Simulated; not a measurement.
# Gaps and forces of random alloy of the polar orthorhombic (Pca2_1) HfO2 with Si on Hf sites line, x = 0.125 (96 atoms) up the ladder of functionals, part 3 of 3

What does exact exchange change in random alloy of the polar orthorhombic (Pca2_1) HfO2 with Si on Hf sites line, x = 0.125 (96 atoms)?

Kohn-Sham DFT, PBE, PAW (set soft_2), plane waves.

The cell: 28 Hf, 64 O and 4 Si. The host structure and its lattice constant were typed by rule, without a check against the phase diagram. Only the Γ point is sampled, in a cell whose shortest periodic width is 10 Å. No spin–orbit coupling is included.

So far. Step 6 (Functional PBEsol): Forces differ from the reference by 48 meV/Å r.m.s., 5.7 % of their size; the pressure by -7.6 GPa and the gap by -0.028 eV. Step 7 (Other settings): Forces differ from the reference by 168 meV/Å r.m.s., 20 % of their size; the pressure by +8.2 GPa and the gap by +0.10 eV.

## Step 8: All settings compared

Each row is set against the plane-wave reference (Kohn-Sham DFT, PBE, PAW (set soft_2), plane waves; r.m.s. force component 0.841 eV/Å). Times are for 4 threads of AMD EPYC 7B13 (Zen 3), shared host. The reference's time includes grids, which some other runs skip.

| run | Δ force, r.m.s. (meV/Å) | share of r.m.s. force (%) | Δ pressure (GPa) | Δ gap (eV) | cycles | time | host memory (GiB) |
| --- | --- | --- | --- | --- | --- | --- | --- |
| reference | - | - | - | - | 10 | 31 s | 2.1 |
| functional HSE06 | 96.3 | 11.5 | -6.48 | 1.47 | 23 | 9.4 min | 5.4 |
| functional r2SCAN (500 eV) | 49.0 | 5.83 | -6.02 | 0.537 | 10 | 49 s | 3.7 |
| functional LDA | 90.9 | 10.8 | -13.9 | -0.0867 | 10 | 29 s | 2.0 |
| functional PBEsol | 48.1 | 5.73 | -7.61 | -0.0282 | 10 | 28 s | 2.1 |
| hamiltonian.hubbard.double_counting = "fll", hamiltonian.hubbard.sites = [{"species": "Hf", "l": "d", "u_eff": 6.0}], scf.occupations.method = "gaussian" and scf.occupations.width = 0.005 | 168 | 20.0 | 8.16 | 0.104 | 14 | 40 s | 2.2 |

## Step 9: The reference in detail

With the settings judged, the reference run is read for its physics.

Length of the force by element:

| element | coordination | atoms | mean length of the force (eV/Å) | spread | least | most |
| --- | --- | --- | --- | --- | --- | --- |
| Hf | all | 28 | 1.07 | 0.486 | 0.150 | 2.06 |
| O | all | 64 | 1.27 | 0.922 | 0.111 | 3.34 |
| Si | all | 4 | 1.33 | 0.0721 | 1.23 | 1.43 |

Löwdin charges by element (they lack the spilled electrons, 0.033 e an atom on average):

```
element  coordination  atoms  mean charge (e)  spread   least    most
     Hf           all     28             1.43  0.0113    1.40    1.45
      O           all     64           -0.661  0.0083  -0.677  -0.643
     Si           all      4             1.38  0.0014    1.38    1.39
```

States in the cell by windows of 1 eV, zero at the Fermi level; the larger projections on atomic orbitals stand beside the total:

```
from (eV)  to (eV)  total   O p  Hf d   Hf f   O s
      -18      -17   36.9   0.3   3.4    0.1  27.2
      -17      -16   80.7   0.2   8.8    0.5  66.2
      -16      -15    7.9   0.0   0.7    0.1   6.7
      -15      -11    0.0   0.0   0.0    0.0   0.0
      -11      -10  370.2   1.5   0.2  368.0   0.4
      -10       -9   21.8   0.1   0.0   21.6   0.0
       -9       -8    0.0   0.0   0.0    0.0   0.0
       -8       -7    4.8   2.4   0.3    0.1   0.2
       -7       -6    3.2   1.6   0.2    0.0   0.2
       -6       -5   24.7  16.9   4.9    0.1   0.2
       -5       -4   67.4  47.9  14.5    0.2   0.6
       -4       -3   68.8  52.5  11.0    0.3   1.1
       -3       -2   71.1  59.8   7.4    0.3   0.8
       -2       -1   77.4  68.1   6.3    0.4   0.5
       -1        0   65.8  61.5   2.6    0.2   0.3
        0        1    0.9   0.9   0.0    0.0   0.0
        1        2    0.1   0.0   0.0    0.0   0.0
        2        3    7.9   2.9   1.1    0.0   0.4
        3        4    0.0   0.0   0.0    0.0   0.0
        4        5   26.7   2.7  22.2    0.0   0.3
```

The curve was stored every 0.10 eV, coarse against its broadening of 0.08 eV, so these counts are rough.

With fixed occupations the program's Fermi level is the highest filled level; weight inside the gap is the broadening of levels at its edges.

Between -26 and -18 eV lie 3 more states.

The stored curve holds about 904 of the 1128 electrons; the rest, give or take the few that broadening carries across the Fermi level, lie in deeper levels below its range.

The levels nearest the highest filled one (over half full), pooled over k-points and spins:

```
level less the highest filled one (eV)  occupation
                                -0.298           2
                                -0.216           2
                                -0.189           2
                                -0.114           2
                               -0.0864           2
                                     0           2
                                  2.11           0
                                  2.67           0
                                  2.76           0
                                  2.82           0
                                  4.45           0
                                  4.51           0
```

Electrostatic potential energy in the ac plane at fractional y = 0.131, with atoms of Hf and Si within 0.2 Å of it. With pseudopotentials it is smooth inside the atoms' cores, unlike the true potential.

Ten even steps from '0' (-26 eV) to '9' (20 eV), each cell a mean:
```
99987544579999999998656899999
99985100158999999985100589999
99984011047999999983000279999
99985100158999999984000489999
99997533579999999997545799999
88899877899999888999888999998
34689999999986446799999999875
00368999999862001589999999740
10158999999850110379999998720
00268999999861000489999999740
33689999999985334789999999874
77899888999998778899888999988
99998655689999999987545789999
99986200268999999974100378999
99984011047999999972010158999
99985100048999999973000268999
99987422478999999986423689999
88898877889999888998777899998
45688999999986445789999999876
00268999999862001589999999851
10058999999851010379999999730
00168999999862000479999999740
23578999999985324789999999874
77888888899998778899999999988
```
Columns run along a (10.4 Å; values clipped at the 3rd and 97th percentile), rows up along c (10.1 Å). Atoms in or near the plane, at fractional coordinates: Hf at (0.02, 0.13), Hf at (0.23, 0.38), Hf at (0.01, 0.63), Hf at (0.23, 0.88), Hf at (0.52, 0.13), Hf at (0.74, 0.38), Hf at (0.51, 0.63), Si at (0.73, 0.88).

Valence density in the ac plane at fractional y = 0.131, with atoms of Hf and Si within 0.2 Å of it. It is the smooth field of the valence electrons, not physical close to the nuclei.

Values in e/Å³, 13 rows by 16 columns, each cell a mean:
```
 0  0  1  5  4  0  0  0  0  0  0  0  0  0  0  0
 0  0  2 19 14  1  0  0  0  0  0  0  0  0  0  0
 0  0  0  2  2  0  0  0  0  0  0  0  0  0  0  0
 3  1  0  0  0  0  0  1  2  1  0  0  0  0  0  1
23  4  0  0  0  0  0  9 22  4  0  0  0  0  0  8
 7  1  0  0  0  0  0  3  7  1  0  0  0  0  0  3
 0  0  0  1  0  0  0  0  0  0  0  1  1  0  0  0
 0  0  1 13 10  1  0  0  0  0  1 13 12  1  0  0
 0  0  1 13  9  1  0  0  0  0  1 11 10  1  0  0
 0  0  0  0  0  0  0  0  0  0  0  0  0  0  0  0
11  2  0  0  0  0  0  4 11  2  0  0  0  0  0  3
21  5  0  0  0  0  0  7 20  4  0  0  0  0  0  6
 1  0  0  0  0  0  0  0  1  0  0  0  0  0  0  0
```
Columns run along a (10.4 Å), rows up along c (10.1 Å). Atoms in or near the plane, at fractional coordinates: Hf at (0.02, 0.13), Hf at (0.23, 0.38), Hf at (0.01, 0.63), Hf at (0.23, 0.88), Hf at (0.52, 0.13), Hf at (0.74, 0.38), Hf at (0.51, 0.63), Si at (0.73, 0.88).

Mean Löwdin charges: Hf +1.43, O -0.66, Si +1.38 e.

## Step 10: Local order

These statistics describe the geometry on which the runs were made.

Density 9.67 g/cm³, 10.97 Å³ an atom.

Pair distribution functions g(r), in bins of 0.2 Å:

```
r (Å)  total   O-O  O-Hf  O-Si  Hf-Hf  Hf-Si  Si-Si
 1.90   0.19  0.00  0.42  0.42   0.00   0.00   0.00
 2.10   3.17  0.00  7.15  7.02   0.00   0.00   0.00
 2.30   1.11  0.00  2.49  2.62   0.00   0.00   0.00
 2.50   0.94  2.11  0.00  0.00   0.00   0.00   0.00
 2.70   1.51  3.40  0.00  0.00   0.00   0.00   0.00
 2.90   0.67  1.50  0.00  0.00   0.00   0.00   0.00
 3.10   0.64  0.79  0.64  0.66   0.00   0.00   0.00
 3.30   0.39  0.58  0.02  0.00   0.94   1.65   0.00
 3.50   1.64  1.30  1.00  1.05   5.58   5.32   4.21
 3.70   0.82  0.38  0.52  0.47   3.75   4.36   0.00
 3.90   1.18  1.29  0.95  0.72   1.71   2.00   0.00
 4.10   1.33  0.88  2.08  2.42   0.00   0.00   0.00
 4.30   1.11  0.56  1.95  1.77   0.00   0.00   0.00
 4.50   0.76  0.61  1.10  1.15   0.00   0.00   0.00
 4.70   0.96  1.11  1.04  1.04   0.00   0.00   0.00
 4.90   0.45  0.34  0.54  0.54   0.56   0.61   0.00
 5.10   1.20  1.59  0.66  0.63   1.88   1.32   4.15
 5.30   1.26  1.81  0.85  0.86   0.62   0.95   0.00
 5.50   0.71  0.30  1.28  1.40   0.00   0.00   0.00
 5.70   1.62  2.09  1.56  1.56   0.00   0.00   0.00
 5.90   0.44  0.68  0.19  0.10   0.60   0.32   0.00
 6.10   1.19  1.04  0.69  0.70   3.62   4.14   2.79
 6.30   1.20  0.95  1.10  1.06   2.70   2.28   5.26
 6.50   0.96  0.81  1.17  1.19   0.68   0.79   0.00
 6.70   0.73  0.25  1.26  1.31   0.55   0.26   2.37
 6.90   0.86  0.95  0.98  0.99   0.00   0.00   0.00
 7.10   0.90  1.05  0.67  0.62   1.21   1.41   0.00
 7.30   1.42  1.50  1.24  1.20   1.77   2.06   0.00
```

Local excerpt of 15 atoms (numbers count through the whole input) about O90, which bears the longest force; x, y, z are measured from there.

```csv
atom,x,y,z,distance (Å),Löwdin charge (e),Fx,Fy,Fz (eV/Å)
O90,0.00,0.00,0.00,0.00,-0.66,-1.29,2.61,1.63
Si64,-0.90,1.65,0.80,2.05,1.39,-0.65,-0.91,0.52
Hf87,-0.57,-1.03,-1.73,2.09,1.42,-0.76,0.54,-0.55
Hf86,1.69,-0.98,0.80,2.11,1.41,0.35,-0.58,-0.71
O96,0.69,-2.38,-0.47,2.52,-0.67,0.07,0.20,0.02
O68,-2.60,0.60,0.05,2.67,-0.66,1.60,1.56,0.26
O20,2.63,0.62,0.03,2.70,-0.65,-0.06,0.20,0.23
O72,0.68,2.60,-0.46,2.73,-0.65,0.15,1.36,1.50
O91,1.16,0.03,-2.49,2.75,-0.65,-0.09,-0.79,-0.23
O79,1.14,-0.03,2.51,2.76,-0.64,0.22,0.46,0.96
O94,-1.89,-2.03,-0.48,2.82,-0.66,-0.69,0.18,0.20
O65,-1.43,0.64,-2.49,2.94,-0.67,-0.15,-0.24,0.23
O53,-1.47,0.61,2.53,2.99,-0.66,0.88,1.22,-1.66
Hf13,2.01,1.64,-1.69,3.10,1.43,0.85,0.03,-0.26
O81,0.44,-2.38,2.04,3.17,-0.66,0.34,0.00,0.05
```

## Step 11: Summary of results

```yaml
free_energy_per_atom: -4991.6714 eV/atom
density: 9.669 g/cm³
pressure: 4.049 GPa
r_m_s_force_component: 0.8408 eV/Å
spacing_of_highest_filled_and_lowest_empty_level: 2.114 eV
wall_time_of_the_6_dft_runs: 12 min
```

In words: In order of size, the gap is 2.03 eV (LDA), 2.09 eV (PBEsol), 2.11 eV (PBE), 2.65 eV (r2SCAN) and 3.59 eV (HSE06). Among the changes of functional, dispersion, potentials or spin set against this reference that can be judged, functional HSE06 moves the forces most, by 96 meV/Å r.m.s. (11 %). Left aside here: hamiltonian.hubbard.double_counting = "fll", hamiltonian.hubbard.sites = [{"species": "Hf", "l": "d", "u_eff": 6.0}], scf.occupations.method = "gaussian" and scf.occupations.width = 0.005 (168 meV/Å). The gap changes by +1.47 eV with HSE06.

The highest filled and lowest empty levels differ by 2.11 eV at Γ alone; the mesh holds the band edges only if they fold onto it, so the gap at this level can be narrower or closed.

Caveats: The geometry was built by rule, was displaced at random and isn't relaxed at this level: its force components are 0.84 eV/Å r.m.s. The pressure of 4.0 GPa belongs to a cell and atoms that aren't relaxed at this level.

[Logs are printed without paths, hosts, clocks, repeated set-up lines and the standing remarks that a program may print on its own settings, such as how far it seeks lower states.]

[Hosts, paths, dates, database ids (printed as entryN), source tags and the programs' standing remarks are cut or masked in the printed files.]
